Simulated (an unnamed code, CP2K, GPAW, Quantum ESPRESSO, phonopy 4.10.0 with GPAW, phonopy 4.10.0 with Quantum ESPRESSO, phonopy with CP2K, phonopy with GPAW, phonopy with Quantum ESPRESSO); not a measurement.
# CsPt (P-6m2): zone-centre modes from displaced atoms

Aim: the zone-centre modes of CsPt (P-6m2) from the forces on displaced atoms, in more than one program.

Program: Quantum ESPRESSO 7.5. Level of theory: DFT LDA, plane waves, GBRV ultrasoft pseudopotentials (first level). Results are calculated unless marked as measured.

Report form: the programs' logs are mostly left out.

The structure was built from a prototype and need not be the compound's stable phase.

### Step 1. Set-up

The structure is hexagonal, space group P-6m2 (No. 187). The conventional cell has a = 3.865 Å, b = 3.865 Å, c = 5.988 Å, α = 90.00°, β = 90.00°, γ = 120.00°. Cs has 6 Pt at 3.73 Å and 6 Cs at 3.87 Å nearest. Pt has 6 Cs at 3.73 Å nearest. Farther neighbours are not listed.

### Step 2. A probe with smearing

A cheap run with smearing and empty bands tells whether the crystal has a gap, which sets the smearing width and the k meshes later on.

This step: DFT LDA, scalar-relativistic, plane waves, PAW; PAW set soft_1 (unnamed code).

Input file input.yaml:

```yaml
crystal:
  lattice:
    - [3.86544, 0.0, 0.0]
    - [-1.93272, 3.34757, 0.0]
    - [0.0, 0.0, 5.98803]
  atoms:
    - { symbol: Cs, position: [0.0, 0.0, 0.5] }
    - { symbol: Pt, position: [0.6666666667, 0.3333333333, 0.0] }
kpoints:
  mp_grid: { grid: [6, 6, 4] }
hamiltonian:
  xc: lda
  pseudopotentials: { kind: paw, paw: { folder: soft_1 }, xc_functional: pbe }
scf:
  occupations: { method: gaussian, width: 0.1 }
output:
  forces: true
  stress: true
  eigenvalues: true
```

Started as:

```sh
$ dft run input.yaml --threads 4 --pin off --max-ram 9216MiB --backend cpu --events-out ev --progress --plain --runs-dir out
```

Run time: 1.3 s. Hardware: 4 threads of Arm Neoverse V1, shared host; peak memory 0.37 GiB; 4.4 s of CPU time.

Worked out from the results:

- pressure: -7.116 GPa
- volume per atom: 38.74 Å³
- gap on the k-mesh: 0 eV

No gap opens on this mesh, so smearing is kept; the start stands at -7.1 GPa.

### Step 3. The level's own cell, Quantum ESPRESSO LDA

A level has its own equilibrium cell, which is sought here; levels that aren't relaxed below take the first one's cell. Plane waves with GBRV ultrasoft potentials: the basis doesn't move with the atoms and converges with the cutoff.

This step: DFT LDA, plane waves, GBRV ultrasoft pseudopotentials (Quantum ESPRESSO 7.5).

Input file relax.py:

```python
import os
import numpy as np
from ase.io import read, write
from ase.calculators.espresso import Espresso, EspressoProfile
from ase.constraints import FixSymmetry
from ase.optimize import BFGS
from ase.filters import FrechetCellFilter

def calculator(label):
    return Espresso(profile=EspressoProfile(command='mpirun -n 4 pw.x -nk 4', pseudo_dir=os.path.abspath('pseudo')), directory=label,
                    pseudopotentials={'Cs': 'Cs.upf', 'Pt': 'Pt.upf'}, kpts=(12, 12, 8),
                    input_data=dict(ecutwfc=54.0, ecutrho=324.0, occupations='smearing', smearing='fd', degauss=0.00735, conv_thr=1e-10,
                                    mixing_beta=0.7, electron_maxstep=200, tprnfor=True, tstress=True, disk_io='none'))

atoms = read('POSCAR')
atoms.set_constraint(FixSymmetry(atoms, symprec=1e-3))
atoms.calc = calculator('relax')
opt = BFGS(FrechetCellFilter(atoms), trajectory='relax.traj')
if not opt.run(fmax=0.002, steps=80):
    raise RuntimeError('relaxation not converged')
print('cell', atoms.cell.cellpar().round(4), 'volume per atom', round(atoms.get_volume() / len(atoms), 4))
```

Input file POSCAR:

```
Cs Pt
 1.0000000000000000
     3.8654400000000000    0.0000000000000000    0.0000000000000000
    -1.9327200000000000    3.3475700000000002    0.0000000000000000
     0.0000000000000000    0.0000000000000000    5.9880300000000002
 Cs  Pt 
   1   1
Direct
  0.0000000000000000  0.0000000000000000  0.5000000000000000
  0.6666666667000000  0.3333333333000000  0.0000000000000000
```

Started as:

```sh
$ python relax.py
```

Relaxation path:

```
step  energy less that of the first step (eV)  volume (Å³)
   1                                   0.0000        77.48
   2                                  -0.1274        74.70
   3                                  -0.7698        58.77
   4                                  -0.7587        45.64
   5                                  -0.9046        52.50
   6                                  -0.9244        51.54
   7                                  -0.9999        46.88
   8                                  -1.0262        48.00
   9                                  -1.0373        48.70
  10                                  -1.0377        48.97
  11                                  -1.0377        48.91
```

```csv
cell as run,before,after,change
a (Å),3.865,3.226,-16.5 %
b (Å),3.865,3.226,-16.5 %
c (Å),5.988,5.427,-9.4 %
volume (Å³/atom),38.74,24.46,-36.9 %
```

Final coordinates:

```
Cs Pt
1.0
     3.22585    0.00000    0.00000
    -1.61293    2.79367    0.00000
     0.00000    0.00000    5.42748
Cs Pt
1 1
Direct
  0.00000 0.00000 0.50000
  0.66667 0.33333 0.00000
```

Numbers from this step:

```yaml
volume_per_atom: 24.46 Å³
```

The cutoff is raised for this step, since the stress converges more slowly than the forces and a low one would shrink the cell.

### Step 4. Displaced cells, Quantum ESPRESSO LDA (own cell)

At the zone centre all cells move alike, so single atoms of the unit cell are moved, by 0.02 Å along the few directions that symmetry leaves unlike.

Input file forces.py:

```python
import os
import numpy as np
from ase.io import read, write
from ase.calculators.espresso import Espresso, EspressoProfile
from glob import glob

def calculator(label):
    return Espresso(profile=EspressoProfile(command='mpirun -n 4 pw.x -nk 4', pseudo_dir=os.path.abspath('pseudo')), directory=label,
                    pseudopotentials={'Cs': 'Cs.upf', 'Pt': 'Pt.upf'}, kpts=(12, 12, 8),
                    input_data=dict(ecutwfc=40.0, ecutrho=240.0, occupations='smearing', smearing='fd', degauss=0.00735, conv_thr=1e-10,
                                    mixing_beta=0.7, electron_maxstep=200, tprnfor=True, tstress=False, disk_io='none'))

forces = []
for name in sorted(glob('POSCAR-*')):
    atoms = read(name, format='vasp')
    atoms.calc = calculator(name.replace('POSCAR', 'disp'))
    forces.append(atoms.get_forces())
    print(name, 'energy', round(atoms.get_potential_energy(), 6), 'eV  largest force', round(float(abs(forces[-1]).max()), 5), 'eV/A', flush=True)
np.save('forces.npy', np.array(forces))
```

Input file POSCAR:

```
Cs Pt
 1.0000000000000000
     3.2258537270823329    0.0000000000000000    0.0000000000000000
    -1.6129268885411663    2.7936712621122566    0.0000000000000000
     0.0000000000000000    0.0000000000000000    5.4274759000000001
 Cs  Pt 
   1   1
Direct
  0.0000000000000000  0.0000000000000000  0.5000000000000000
  0.6666666666666667  0.3333333333333333  0.0000000000000000
```

Input file displace.py:

```python
import phonopy
from phonopy.interface.calculator import read_crystal_structure, write_supercells_with_displacements

cell, info = read_crystal_structure('POSCAR', interface_mode='vasp')
ph = phonopy.Phonopy(cell, supercell_matrix=[1, 1, 1], primitive_matrix='P')
ph.generate_displacements(distance=0.02)
write_supercells_with_displacements('vasp', ph.supercell, ph.supercells_with_displacements)
ph.save('phonopy_disp.yaml')
print(len(ph.supercells_with_displacements), 'displaced supercells of', len(ph.supercell), 'atoms')
```

Started as:

```sh
$ python displace.py
$ python forces.py
```

The largest force component is 0.058 eV/Å. The forces are taken at 40 Ry, well under the cutoff of the relaxation, so they carry a larger basis error.

### Step 5. From forces to phonons, Quantum ESPRESSO LDA (own cell)

Forces over shifts give the constants, symmetry fills in the rest, and the drift of the forces is removed so that the acoustic modes vanish at Γ.

Input file phonons.py:

```python
import numpy as np
import phonopy

ph = phonopy.load('phonopy_disp.yaml', produce_fc=False, is_nac=False)
f = np.load('forces.npy')
ph.forces = f - f.mean(axis=1, keepdims=True)
ph.produce_force_constants()
ph.symmetrize_force_constants()
ph.run_qpoints([[0, 0, 0]])
print('THz', np.round(ph.qpoints.frequencies[0], 3))
ph.set_irreps([0, 0, 0], degeneracy_tolerance=0.05)
ph.show_irreps()
```

Started as:

```sh
$ python phonons.py
```

Worked out from the results:

```yaml
highest_optical_zone_centre_mode_no_lo_to_term: 107.4 cm⁻¹
lowest_optical_zone_centre_mode: 20.96 cm⁻¹
```

No LO-TO term; unit eigenvectors of the mass-weighted matrix. Modes at Γ, with each element's share of the kinetic energy:

```
mode  frequency (cm⁻¹)  Cs %  Pt %
   1               0.0    41    59
   2               0.0    41    59
   3               0.0    41    59
   4              21.0    59    41
   5              21.0    59    41
   6             107.4    59    41
```

Displacements in mode 5 (21.0 cm⁻¹), the largest set to 1:
```
Cs1  0.00  1.00  0.00
Pt2  0.00 -0.68  0.00
```

Displacements in mode 6 (107.4 cm⁻¹), the largest set to 1:
```
Cs1  0.00  0.00  1.00
Pt2  0.00  0.00 -0.68
```

The lowest optical mode at Γ lies at 21 cm⁻¹.

### Step 6. Relaxing the cell, GPAW LDA

A level has its own equilibrium cell, which is sought here; levels that aren't relaxed below take the first one's cell. Plane waves don't move with the atoms and converge with the cutoff; the PAW setups add fixed atomic parts.

This step: DFT LDA, scalar-relativistic, plane waves, GPAW PAW setups (GPAW 26.7.0).

Input file relax.py:

```python
import os
import numpy as np
from ase.io import read, write
from gpaw import GPAW, PW, FermiDirac
from ase.constraints import FixSymmetry
from ase.optimize import BFGS
from ase.filters import FrechetCellFilter

def calculator(label):
    return GPAW(mode=PW(650), xc='LDA', kpts={'size': (15, 15, 8), 'gamma': True}, occupations=FermiDirac(0.1),
                convergence={'forces': 1e-4, 'density': 1e-7}, maxiter=200, txt=label + '.txt')

atoms = read('POSCAR')
atoms.set_constraint(FixSymmetry(atoms, symprec=1e-3))
atoms.calc = calculator('relax')
opt = BFGS(FrechetCellFilter(atoms), trajectory='relax.traj')
if not opt.run(fmax=0.002, steps=80):
    raise RuntimeError('relaxation not converged')
print('cell', atoms.cell.cellpar().round(4), 'volume per atom', round(atoms.get_volume() / len(atoms), 4))
```

POSCAR is that of step 4.

Started as:

```sh
$ mpirun -n 4 gpaw python relax.py
```

Relaxation path:

```csv
step,energy less that of the first step (eV),volume (Å³)
1,0.0000,48.91
2,-0.0020,49.15
3,-0.0057,50.08
4,-0.0058,50.13
5,-0.0059,50.19
6,-0.0059,50.19
7,-0.0059,50.16
8,-0.0059,50.15
```

```
conventional cell, symmetrised  before  after  change
                         a (Å)   3.226  3.259  +1.0 %
                         b (Å)   3.226  3.259  +1.0 %
                         c (Å)   5.427  5.451  +0.4 %
              volume (Å³/atom)   24.46  25.07  +2.5 %
```

The relaxed structure:

```cif
data_structure
_symmetry_space_group_name_H-M 'P 1'
_symmetry_Int_Tables_number 1
_cell_length_a 3.2593
_cell_length_b 3.2593
_cell_length_c 5.4508
_cell_angle_alpha 90.000
_cell_angle_beta 90.000
_cell_angle_gamma 120.000
_cell_volume 50.15
loop_
_atom_site_label
_atom_site_type_symbol
_atom_site_fract_x
_atom_site_fract_y
_atom_site_fract_z
_atom_site_occupancy
Cs1 Cs 0.00000 0.00000 0.50000 1
Pt2 Pt 0.66667 0.33333 0.00000 1
```

Worked out from the results:

```
volume per atom : 25.07 Å³
```

Its volume is 2.5 % above that of the first level. The cutoff is raised for this step, since the stress converges more slowly than the forces and a low one would shrink the cell.

### Step 7. Displaced cells, GPAW LDA (own cell)

Input file forces.py:

```python
import os
import numpy as np
from ase.io import read, write
from gpaw import GPAW, PW, FermiDirac
from glob import glob
from ase.parallel import parprint, world

def calculator(label):
    return GPAW(mode=PW(500), xc='LDA', kpts={'size': (15, 15, 8), 'gamma': True}, occupations=FermiDirac(0.1),
                convergence={'forces': 1e-4, 'density': 1e-7}, maxiter=200, txt=label + '.txt')

forces = []
for name in sorted(glob('POSCAR-*')):
    atoms = read(name, format='vasp')
    atoms.calc = calculator(name.replace('POSCAR', 'disp'))
    forces.append(atoms.get_forces())
    parprint(name, 'energy', round(atoms.get_potential_energy(), 6), 'eV  largest force', round(float(abs(forces[-1]).max()), 5), 'eV/A', flush=True)
if world.rank == 0:
    np.save('forces.npy', np.array(forces))
```

Input file POSCAR:

```
Cs Pt
 1.0000000000000000
     3.2592726676331107    0.0000000000000000    0.0000000000000000
    -1.6296363088165555    2.8226129424643061    0.0000000000000000
     0.0000000000000000    0.0000000000000000    5.4508069999999993
 Cs  Pt 
   1   1
Direct
  0.0000000000000000  0.0000000000000000  0.5000000000000000
  0.6666666666666665  0.3333333333333333  0.0000000000000000
```

displace.py is that of step 4.

Started as:

```sh
$ python displace.py
$ mpirun -n 4 gpaw python forces.py
```

Worked out from the results:

* net force left over, by displaced cell: 0, 0 eV/Å

The largest force component is 0.058 eV/Å.

### Step 8. From forces to phonons, GPAW LDA (own cell)

phonons.py is that of step 5.

Started as:

```sh
$ python phonons.py
```

Worked out from the results:

```
highest optical zone-centre mode (no LO-TO term) : 107.8 cm⁻¹
lowest optical zone-centre mode                  : 25.29 cm⁻¹
```

No LO-TO term; unit eigenvectors of the mass-weighted matrix. Modes at Γ, with each element's share of the kinetic energy:

```csv
mode,frequency (cm⁻¹),Cs %,Pt %
1,0.0,41,59
2,0.0,41,59
3,0.0,41,59
4,25.3,59,41
5,25.3,59,41
6,107.8,59,41
```

The highest optical mode goes from 107.4 cm⁻¹ in the first level to 107.8 cm⁻¹, in a cell 2.5 % larger.

### Step 9. The two compared: Quantum ESPRESSO LDA GBRV ultrasoft 40 (own cell) and GPAW LDA 500 (own cell)

Modes are matched by rank at each shared wavevector, so modes of unlike symmetry can be paired where their order differs.

Numbers from this step:

- root-mean-square difference: 3.54 cm⁻¹
- largest difference: 4.33 cm⁻¹

Mode numbers are those of the first run; the acoustic modes at Γ are left out. Frequencies side by side, by row:

```
q (reciprocal lattice)  mode  Quantum ESPRESSO LDA GBRV ultrasoft 40 (own cell) (cm⁻¹)  GPAW LDA 500 (own cell) (cm⁻¹)
                 0 0 0     4                                                     20.96                           25.29
                 0 0 0     5                                                     20.96                           25.29
                 0 0 0     6                                                     107.4                           107.8
```

The largest difference on the solved modes is 4.3 cm⁻¹, 4.0 % of the first level's highest frequency, between 21 and 25 cm⁻¹ as paired by rank.

### Step 10. Displaced cells, GPAW LDA dzp

Atomic orbitals (dzp) on a grid make a smaller and less complete basis than plane waves.

This step: DFT LDA, scalar-relativistic, numerical atomic orbitals (dzp), GPAW PAW setups (GPAW 26.7.0).

forces.py: that of step 7 with these lines changed.

```diff
@@ -3,3 +3,3 @@
 from ase.io import read, write
-from gpaw import GPAW, PW, FermiDirac
+from gpaw import GPAW, FermiDirac
 from glob import glob
@@ -8,4 +8,4 @@
 def calculator(label):
-    return GPAW(mode=PW(500), xc='LDA', kpts={'size': (15, 15, 8), 'gamma': True}, occupations=FermiDirac(0.1),
-                convergence={'forces': 1e-4, 'density': 1e-7}, maxiter=200, txt=label + '.txt')
+    return GPAW(mode='lcao', basis='dzp', h=0.14, xc='LDA', kpts={'size': (15, 15, 8), 'gamma': True},
+                occupations=FermiDirac(0.1), convergence={'density': 1e-7}, maxiter=200, txt=label + '.txt')
```

Input file POSCAR:

```
Cs Pt
 1.0000000000000000
     3.2258537270823329    0.0000000000000000    0.0000000000000000
    -1.6129268885411663    2.7936712621122566    0.0000000000000000
     0.0000000000000000    0.0000000000000000    5.4274759000000001
 Cs  Pt 
   1   1
Direct
  0.0000000000000000  0.0000000000000000  0.5000000000000000
  0.6666666666666667  0.3333333333333333  0.0000000000000000
```

displace.py is that of step 7.

Started as:

```sh
$ python displace.py
$ mpirun -n 4 gpaw python forces.py
```

The run ended with an error: “Errorcode: 42”.

The program stopped before it gave forces, so this level gives no phonons.

(Continued in part 2 of 2.)

[Host names and launcher messages were left out of these logs when they were recorded.]

[Logs are printed without paths, hosts, clocks, repeated set-up lines and the standing remarks that a program may print on its own settings, such as how far it seeks lower states.]

[Hosts, paths, dates, database ids (printed as entryN), source tags and the programs' standing remarks are cut or masked in the printed files.]
